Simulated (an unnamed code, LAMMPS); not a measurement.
# A vacancy of Zn at several sites of amorphous Cd20Zn18S38 (76 atoms), part 3 of 3

At which site of amorphous Cd20Zn18S38 (76 atoms) does a vacancy of Zn cost least, and what about the site decides it?

unnamed code; Kohn-Sham DFT, PBE, PAW (set soft_2), plane waves.

The cell: 20 Cd, 18 Zn and 38 S. The quench rate of 5 K/ps is many orders above laboratory rates. The network of bonds at the start is that of the classical potential that made the cell. Only the Γ point is sampled, in a cell whose shortest periodic width is 12 Å.

So far. Step 8 (Vacancy of Zn, site Zn30): The relaxation converged after 12 steps, 1.71 eV below its start, with a largest force component of 0.046 eV/Å.

**9. Vacancy of Zn, site Zn25**

The site has 4 bonded neighbours (S4) at 2.39 Å on average. 

input.yaml reads:

```yaml
crystal:
  lattice:
    - [12.0635, 0.0, 0.0]
    - [0.0, 12.0635, 0.0]
    - [0.0, 0.0, 12.0635]
  atoms:
    [... atom lines 1 to 21 left out ...]
    - { symbol: Zn, position: [0.31365, 0.08455, 0.32715] }
    - { symbol: Zn, position: [0.7746, 0.13945, 0.53619] }
    - { symbol: Zn, position: [0.32663, 0.44054, 0.47363] }
    - { symbol: Zn, position: [0.41823, 0.6124, 0.70623] }
    - { symbol: Zn, position: [0.41616, 0.22726, 0.5501] }
    - { symbol: Zn, position: [0.59458, 0.38674, 0.64567] }
    - { symbol: Zn, position: [0.87084, 0.42038, 0.51771] }
    [... atom lines 29 to 75 left out ...]
kpoints:
  mp_grid: { grid: [1, 1, 1] }
hamiltonian:
  xc: pbe
scf:
  occupations: { method: gaussian, width: 0.05 }
output:
  forces: true
  eigenvalues: true
relax:
  f_tol: 0.05
  max_steps: 90
```

Run with:

```bash
> dft run input.yaml --threads 4 --pin off --max-ram 8192MiB --backend cpu --events-out ev --progress --plain --runs-dir out
```

Numbers of over 12 decimals in the logs are rounded to 6 here.

Log:

```text
[...]
Crystal: 75 atoms, lattice volume = 1755.577 Å³
Basis set: ecut = 420 eV, 34457 PW (Γ), exchange–correlation on 162×162×162 points (8 copies of the dense FFT grid, shifted against one another)
Bands: 500, of which v1, the nominal top of the filled ones, is band 416 counted from 1 (415 counted from 0)
Symmetry: 1 space group operations
[...]
k-points: 1
[...]
SCF iter   1: F=—  HF=-255828.688680 eV  |F-HF|=—  |Δ(HF+E_count)|=         —  Δρ=3.85e-3  dr2=1.26e0  ethr=1.77e-3  ⟨swp⟩=6.0  Hψ=1800  notcnv=0  defer=21
[...]
SCF iter  11: F=—  HF=-255828.542479 eV  |F-HF|=—  |Δ(HF+E_count)|=   7.92e-5  Δρ=6.27e-5  dr2=2.33e-4  ethr=8.26e-8  ⟨swp⟩=2.0  Hψ=621  notcnv=0  defer=77
SCF iter  12: F=-255828.542410 eV  HF=-255828.542460 eV  |F-HF|=5.01e-5  |Δ(HF+E_count)|=   1.93e-5  Δρ=3.02e-5  dr2=5.43e-5  ethr=7.51e-9  ⟨swp⟩=9.0  Hψ=2261  notcnv=0
SCF 1 converged in 12 iterations: F = -255828.542410 eV  dr2 = 5.43e-5
[...]
relax step   1: F+E_penalty+E_count = -255828.54240986 eV  Δ(F+E_penalty+E_count) = +0.000e0 eV  max|allowed force component| = 7.005e-1 eV/Å  Δτ_max = 0.0000 Å  (12 SCF iters, dr2 threshold 6.25e-5 eV, accepted)
[...]
relax step   2: F+E_penalty+E_count = -255829.17813707 eV  Δ(F+E_penalty+E_count) = -6.357e-1 eV  max|allowed force component| = 4.536e-1 eV/Å  Δτ_max = 0.1919 Å  (11 SCF iters, dr2 threshold 3.07e-5 eV, accepted)
[...]
relax step   3: F+E_penalty+E_count = -255829.58024449 eV  Δ(F+E_penalty+E_count) = -4.021e-1 eV  max|allowed force component| = 3.616e-1 eV/Å  Δτ_max = 0.1959 Å  (8 SCF iters, dr2 threshold 1.29e-5 eV, accepted)
relax step   4: F+E_penalty+E_count = -255829.86865817 eV  Δ(F+E_penalty+E_count) = -2.884e-1 eV  max|allowed force component| = 2.152e-1 eV/Å  Δτ_max = 0.1967 Å  (6 SCF iters, dr2 threshold 5.48e-5 eV, accepted)
relax step   5: F+E_penalty+E_count = -255830.06350538 eV  Δ(F+E_penalty+E_count) = -1.948e-1 eV  max|allowed force component| = 2.209e-1 eV/Å  Δτ_max = 0.1933 Å  (7 SCF iters, dr2 threshold 1.64e-5 eV, accepted)
relax step   6: F+E_penalty+E_count = -255830.19502924 eV  Δ(F+E_penalty+E_count) = -1.315e-1 eV  max|allowed force component| = 1.839e-1 eV/Å  Δτ_max = 0.1950 Å  (7 SCF iters, dr2 threshold 1.73e-5 eV, accepted)
relax step   7: F+E_penalty+E_count = -255830.29471779 eV  Δ(F+E_penalty+E_count) = -9.969e-2 eV  max|allowed force component| = 1.774e-1 eV/Å  Δτ_max = 0.2000 Å  (7 SCF iters, dr2 threshold 2.35e-5 eV, accepted)
relax step   8: F+E_penalty+E_count = -255830.38723821 eV  Δ(F+E_penalty+E_count) = -9.252e-2 eV  max|allowed force component| = 2.163e-1 eV/Å  Δτ_max = 0.1951 Å  (6 SCF iters, dr2 threshold 2.18e-5 eV, accepted)
relax step   9: F+E_penalty+E_count = -255830.49478112 eV  Δ(F+E_penalty+E_count) = -1.075e-1 eV  max|allowed force component| = 2.098e-1 eV/Å  Δτ_max = 0.1958 Å  (6 SCF iters, dr2 threshold 4.35e-5 eV, accepted)
relax step  10: F+E_penalty+E_count = -255830.56870622 eV  Δ(F+E_penalty+E_count) = -7.393e-2 eV  max|allowed force component| = 1.201e-1 eV/Å  Δτ_max = 0.1950 Å  (6 SCF iters, dr2 threshold 4.14e-5 eV, accepted)
relax step  11: F+E_penalty+E_count = -255830.62885933 eV  Δ(F+E_penalty+E_count) = -6.015e-2 eV  max|allowed force component| = 8.134e-2 eV/Å  Δτ_max = 0.2000 Å  (7 SCF iters, dr2 threshold 4.73e-6 eV, accepted)
relax step  12: F+E_penalty+E_count = -255830.63019081 eV  Δ(F+E_penalty+E_count) = -1.331e-3 eV  max|allowed force component| = 1.324e-1 eV/Å  Δτ_max = 0.1714 Å  (10 SCF iters, accepted)
relax step  13: F+E_penalty+E_count = -255830.59709842 eV  Δ(F+E_penalty+E_count) = +3.309e-2 eV  max|allowed force component| = 1.511e-1 eV/Å  Δτ_max = 0.2000 Å  (8 SCF iters, dr2 threshold 8.04e-6 eV, rejected (line search))
[...]
relax step  14: F+E_penalty+E_count = -255830.65418157 eV  Δ(F+E_penalty+E_count) = -2.399e-2 eV  max|allowed force component| = 3.696e-2 eV/Å  Δτ_max = 0.0975 Å  (10 SCF iters, accepted)
SCF converged after 10 iterations
Free energy (F): -255830.654182 eV
[...]
Internal energy: -255830.654182 eV  (E = F + TS)
E sigma→0 (E₀):  -255830.654182 eV
Fermi energy:    6.644133 eV
[...]
Σ components = -255830.654182   (vs F -255830.654182, Δ=0.00e0)
--- Forces (eV/Å), atoms counted from 1 ---
  atom   1  Cd     0.01415854    -0.00552515    -0.00157743
  atom   2  Cd    -0.01083161     0.01109773     0.00327010
  atom   3  Cd     0.00230121     0.00322685    -0.00695750
  atom   4  Cd     0.00755822    -0.00785023     0.00607167
[...]
atom  75  S      0.00038858    -0.01233745     0.01577042
  max |Σ_I F_I| component: 2.88e-5 eV/Å
--- Band table (eV) ---
[...]
--- Relaxed structure (14 steps of the walk, 13 accepted, 0 SCFs on fresh bases) ---
  F+E_penalty+E_count = -255830.65418157 eV   max|allowed force component| = 3.696e-2 eV/Å
  atoms:
    - { symbol: Cd, position: [0.541471, 0.050923, 0.756626] }
    - { symbol: Cd, position: [0.291069, 0.311142, 0.155324] }
    - { symbol: Cd, position: [0.958171, 0.769860, 0.013291] }
    - { symbol: Cd, position: [0.076297, 0.902114, 0.488317] }
[...]
- { symbol: S, position: [0.795242, 0.163680, 0.329725] }
```

Elapsed: 7 min, on 4 threads of Arm Neoverse V2, shared host; peak memory 2.6 GiB.

The relaxation converged after 14 steps, 2.11 eV below its start, with a largest force component of 0.037 eV/Å.

**10. Vacancy of Zn, site Zn24**

The site has 4 bonded neighbours (S4) at 2.37 Å on average. 

input.yaml, the sections that differ from step 9:

```yaml
crystal:
  lattice:
    - [12.0635, 0.0, 0.0]
    - [0.0, 12.0635, 0.0]
    - [0.0, 0.0, 12.0635]
  atoms:
    [... atom lines 1 to 20 left out ...]
    - { symbol: Zn, position: [0.48616, 0.76799, 0.96093] }
    - { symbol: Zn, position: [0.31365, 0.08455, 0.32715] }
    - { symbol: Zn, position: [0.7746, 0.13945, 0.53619] }
    - { symbol: Zn, position: [0.54515, 0.88163, 0.2566] }
    - { symbol: Zn, position: [0.41823, 0.6124, 0.70623] }
    - { symbol: Zn, position: [0.41616, 0.22726, 0.5501] }
    - { symbol: Zn, position: [0.59458, 0.38674, 0.64567] }
    [... atom lines 28 to 75 left out ...]
# kpoints, hamiltonian, scf, output, relax: as in step 9
```

Log:

```text
[...]
Crystal: 75 atoms, lattice volume = 1755.577 Å³
Basis set: ecut = 420 eV, 34457 PW (Γ), exchange–correlation on 162×162×162 points (8 copies of the dense FFT grid, shifted against one another)
Bands: 500, of which v1, the nominal top of the filled ones, is band 416 counted from 1 (415 counted from 0)
Symmetry: 1 space group operations
[...]
k-points: 1
[...]
SCF iter   1: F=—  HF=-255829.007508 eV  |F-HF|=—  |Δ(HF+E_count)|=         —  Δρ=6.83e-3  dr2=2.93e0  ethr=1.77e-3  ⟨swp⟩=6.0  Hψ=1796  notcnv=0  defer=19
[...]
SCF iter  11: F=—  HF=-255828.775056 eV  |F-HF|=—  |Δ(HF+E_count)|=   1.80e-5  Δρ=4.35e-5  dr2=6.86e-5  ethr=2.03e-8  ⟨swp⟩=2.0  Hψ=759  notcnv=0  defer=77
SCF iter  12: F=-255828.775027 eV  HF=-255828.775046 eV  |F-HF|=1.90e-5  |Δ(HF+E_count)|=   1.02e-5  Δρ=2.26e-5  dr2=2.15e-5  ethr=7.51e-9  ⟨swp⟩=10.0  Hψ=2119  notcnv=0
SCF 1 converged in 12 iterations: F = -255828.775027 eV  dr2 = 2.15e-5
[...]
relax step   1: F+E_penalty+E_count = -255828.77502705 eV  Δ(F+E_penalty+E_count) = +0.000e0 eV  max|allowed force component| = 6.896e-1 eV/Å  Δτ_max = 0.0000 Å  (12 SCF iters, dr2 threshold 6.25e-5 eV, accepted)
[...]
relax step   2: F+E_penalty+E_count = -255829.26379487 eV  Δ(F+E_penalty+E_count) = -4.888e-1 eV  max|allowed force component| = 4.224e-1 eV/Å  Δτ_max = 0.1934 Å  (10 SCF iters, dr2 threshold 2.97e-5 eV, accepted)
[...]
relax step   3: F+E_penalty+E_count = -255829.41157994 eV  Δ(F+E_penalty+E_count) = -1.478e-1 eV  max|allowed force component| = 2.637e-1 eV/Å  Δτ_max = 0.1457 Å  (11 SCF iters, dr2 threshold 1.11e-5 eV, accepted)
relax step   4: F+E_penalty+E_count = -255829.54821304 eV  Δ(F+E_penalty+E_count) = -1.366e-1 eV  max|allowed force component| = 1.682e-1 eV/Å  Δτ_max = 0.2000 Å  (12 SCF iters, dr2 threshold 2.61e-5 eV, accepted)
relax step   5: F+E_penalty+E_count = -255829.62473474 eV  Δ(F+E_penalty+E_count) = -7.652e-2 eV  max|allowed force component| = 2.188e-1 eV/Å  Δτ_max = 0.1933 Å  (11 SCF iters, dr2 threshold 1.10e-5 eV, accepted)
relax step   6: F+E_penalty+E_count = -255829.73322316 eV  Δ(F+E_penalty+E_count) = -1.085e-1 eV  max|allowed force component| = 2.278e-1 eV/Å  Δτ_max = 0.1569 Å  (8 SCF iters, dr2 threshold 1.95e-5 eV, accepted)
relax step   7: F+E_penalty+E_count = -255829.92361583 eV  Δ(F+E_penalty+E_count) = -1.904e-1 eV  max|allowed force component| = 3.111e-1 eV/Å  Δτ_max = 0.1937 Å  (7 SCF iters, dr2 threshold 5.19e-5 eV, accepted)
relax step   8: F+E_penalty+E_count = -255830.06568206 eV  Δ(F+E_penalty+E_count) = -1.421e-1 eV  max|allowed force component| = 2.469e-1 eV/Å  Δτ_max = 0.1902 Å  (6 SCF iters, dr2 threshold 9.68e-5 eV, accepted)
relax step   9: F+E_penalty+E_count = -255830.23710377 eV  Δ(F+E_penalty+E_count) = -1.714e-1 eV  max|allowed force component| = 2.857e-1 eV/Å  Δτ_max = 0.2000 Å  (6 SCF iters, dr2 threshold 3.84e-5 eV, accepted)
relax step  10: F+E_penalty+E_count = -255830.36669675 eV  Δ(F+E_penalty+E_count) = -1.296e-1 eV  max|allowed force component| = 2.417e-1 eV/Å  Δτ_max = 0.1978 Å  (6 SCF iters, dr2 threshold 5.14e-5 eV, accepted)
relax step  11: F+E_penalty+E_count = -255830.45471055 eV  Δ(F+E_penalty+E_count) = -8.801e-2 eV  max|allowed force component| = 2.393e-1 eV/Å  Δτ_max = 0.1963 Å  (6 SCF iters, dr2 threshold 4.18e-5 eV, accepted)
relax step  12: F+E_penalty+E_count = -255830.55328842 eV  Δ(F+E_penalty+E_count) = -9.858e-2 eV  max|allowed force component| = 2.895e-1 eV/Å  Δτ_max = 0.1931 Å  (7 SCF iters, dr2 threshold 4.10e-5 eV, accepted)
relax step  13: F+E_penalty+E_count = -255830.67368388 eV  Δ(F+E_penalty+E_count) = -1.204e-1 eV  max|allowed force component| = 1.682e-1 eV/Å  Δτ_max = 0.1911 Å  (6 SCF iters, dr2 threshold 8.21e-5 eV, accepted)
relax step  14: F+E_penalty+E_count = -255830.72593503 eV  Δ(F+E_penalty+E_count) = -5.225e-2 eV  max|allowed force component| = 2.179e-1 eV/Å  Δτ_max = 0.1782 Å  (7 SCF iters, dr2 threshold 9.56e-6 eV, accepted)
relax step  15: F+E_penalty+E_count = -255830.79627474 eV  Δ(F+E_penalty+E_count) = -7.034e-2 eV  max|allowed force component| = 8.824e-2 eV/Å  Δτ_max = 0.2000 Å  (7 SCF iters, dr2 threshold 1.60e-5 eV, accepted)
relax step  16: F+E_penalty+E_count = -255830.81053067 eV  Δ(F+E_penalty+E_count) = -1.426e-2 eV  max|allowed force component| = 6.488e-2 eV/Å  Δτ_max = 0.0775 Å  (9 SCF iters, accepted)
relax step  17: F+E_penalty+E_count = -255830.82332629 eV  Δ(F+E_penalty+E_count) = -1.280e-2 eV  max|allowed force component| = 9.072e-2 eV/Å  Δτ_max = 0.2000 Å  (10 SCF iters, accepted)
relax step  18: F+E_penalty+E_count = -255830.83699631 eV  Δ(F+E_penalty+E_count) = -1.367e-2 eV  max|allowed force component| = 5.902e-2 eV/Å  Δτ_max = 0.0615 Å  (6 SCF iters, dr2 threshold 4.45e-6 eV, accepted)
relax step  19: F+E_penalty+E_count = -255830.86658820 eV  Δ(F+E_penalty+E_count) = -2.959e-2 eV  max|allowed force component| = 1.552e-1 eV/Å  Δτ_max = 0.1961 Å  (10 SCF iters, accepted)
relax step  20: F+E_penalty+E_count = -255830.86288969 eV  Δ(F+E_penalty+E_count) = +3.699e-3 eV  max|allowed force component| = 3.148e-1 eV/Å  Δτ_max = 0.1923 Å  (7 SCF iters, dr2 threshold 1.02e-5 eV, rejected (line search))
relax step  21: F+E_penalty+E_count = -255830.89515601 eV  Δ(F+E_penalty+E_count) = -2.857e-2 eV  max|allowed force component| = 1.386e-1 eV/Å  Δτ_max = 0.0936 Å  (9 SCF iters, accepted)
relax step  22: F+E_penalty+E_count = -255830.92287008 eV  Δ(F+E_penalty+E_count) = -2.771e-2 eV  max|allowed force component| = 1.438e-1 eV/Å  Δτ_max = 0.0974 Å  (5 SCF iters, dr2 threshold 1.53e-5 eV, accepted)
relax step  23: F+E_penalty+E_count = -255830.95624266 eV  Δ(F+E_penalty+E_count) = -3.337e-2 eV  max|allowed force component| = 9.328e-2 eV/Å  Δτ_max = 0.1440 Å  (6 SCF iters, dr2 threshold 1.65e-5 eV, accepted)
relax step  24: F+E_penalty+E_count = -255830.98101434 eV  Δ(F+E_penalty+E_count) = -2.477e-2 eV  max|allowed force component| = 1.104e-1 eV/Å  Δτ_max = 0.1953 Å  (7 SCF iters, dr2 threshold 3.66e-6 eV, accepted)
relax step  25: F+E_penalty+E_count = -255830.94586761 eV  Δ(F+E_penalty+E_count) = +3.515e-2 eV  max|allowed force component| = 1.893e-1 eV/Å  Δτ_max = 0.2000 Å  (8 SCF iters, dr2 threshold 5.12e-6 eV, rejected (line search))
[...]
relax step  26: F+E_penalty+E_count = -255830.99072891 eV  Δ(F+E_penalty+E_count) = -9.715e-3 eV  max|allowed force component| = 4.061e-2 eV/Å  Δτ_max = 0.0618 Å  (10 SCF iters, accepted)
SCF converged after 10 iterations
Free energy (F): -255830.990729 eV
[...]
Internal energy: -255830.990729 eV  (E = F + TS)
E sigma→0 (E₀):  -255830.990729 eV
Fermi energy:    6.607658 eV
[...]
Σ components = -255830.990729   (vs F -255830.990729, Δ=0.00e0)
--- Forces (eV/Å), atoms counted from 1 ---
  atom   1  Cd     0.00395263    -0.01000263    -0.00738583
  atom   2  Cd     0.00274053     0.00040096     0.00332354
  atom   3  Cd    -0.00128571     0.00511114    -0.00172397
  atom   4  Cd     0.00274888     0.00434201     0.00454274
[...]
atom  75  S     -0.00520628     0.00159912     0.01083265
  max |Σ_I F_I| component: 3.21e-5 eV/Å
--- Band table (eV) ---
[...]
--- Relaxed structure (26 steps of the walk, 24 accepted, 0 SCFs on fresh bases) ---
  F+E_penalty+E_count = -255830.99072891 eV   max|allowed force component| = 4.061e-2 eV/Å
  atoms:
    - { symbol: Cd, position: [0.464732, 0.087954, 0.721179] }
    - { symbol: Cd, position: [0.287909, 0.316664, 0.160096] }
    - { symbol: Cd, position: [0.968658, 0.762641, 0.017056] }
    - { symbol: Cd, position: [0.077540, 0.908453, 0.461907] }
[...]
- { symbol: S, position: [0.812420, 0.153032, 0.338411] }
```

Wall time 13 min (4 threads); peak memory 2.6 GiB; 49 min of CPU time.

The relaxation converged after 26 steps, 2.22 eV below its start, with a largest force component of 0.041 eV/Å.

**11. The sites compared**

All these cells hold the same atoms, so their energies can be compared with no chemical potential.

| site | neighbours | mean distance (Å) | atoms within 6 Å | energy over the best site (eV) | before relaxation (eV) | gain on relaxing (eV) |
| --- | --- | --- | --- | --- | --- | --- |
| Zn32 | S3 | 2.36 | 40 | 0.00 | 0.00 | 2.11 |
| Zn23 | S4 | 2.39 | 36 | 0.40 | 0.61 | 2.32 |
| Zn24 | S4 | 2.37 | 36 | 0.42 | 0.52 | 2.22 |
| Zn25 | S4 | 2.39 | 39 | 0.75 | 0.76 | 2.11 |
| Zn36 | S4 | 2.48 | 36 | 1.43 | 0.53 | 1.21 |
| Zn30 | S4 | 2.34 | 37 | 1.57 | 1.17 | 1.71 |

Neighbours are those of the relaxed host within 2.88 Å (S-Zn); other pairs aren't counted.

**12. What came out**

The cheapest site is Zn32 (3 neighbours, S3); the dearest, Zn30 (4 neighbours, S4), costs 1.6 eV more. By coordination the energies over the best site are 0.00 eV with 3 neighbours and 0.40 to 1.57 eV with 4 neighbours. At Zn23 (largest move 1.5 Å), Zn24 (largest move 1.8 Å) and Zn36 (largest move 1.9 Å) other atoms changed place, so the end state is more than the plain defect. Relaxation gains 1.2 to 2.3 eV and leaves the best site the same.

Caveats: Defects are neutral and interact with their images. In a disordered cell the relaxation can also rearrange atoms far from the site. Only 6 of the 18 Zn sites were tried; unless symmetry makes the others alike to these, a cheaper one may exist.

The DFT runs together took 69 min of wall time.

[Logs are printed without paths, hosts, clocks, repeated set-up lines and the standing remarks that a program may print on its own settings, such as how far it seeks lower states.]

[Hosts, paths, dates, database ids (printed as entryN), source tags and the programs' standing remarks are cut or masked in the printed files.]
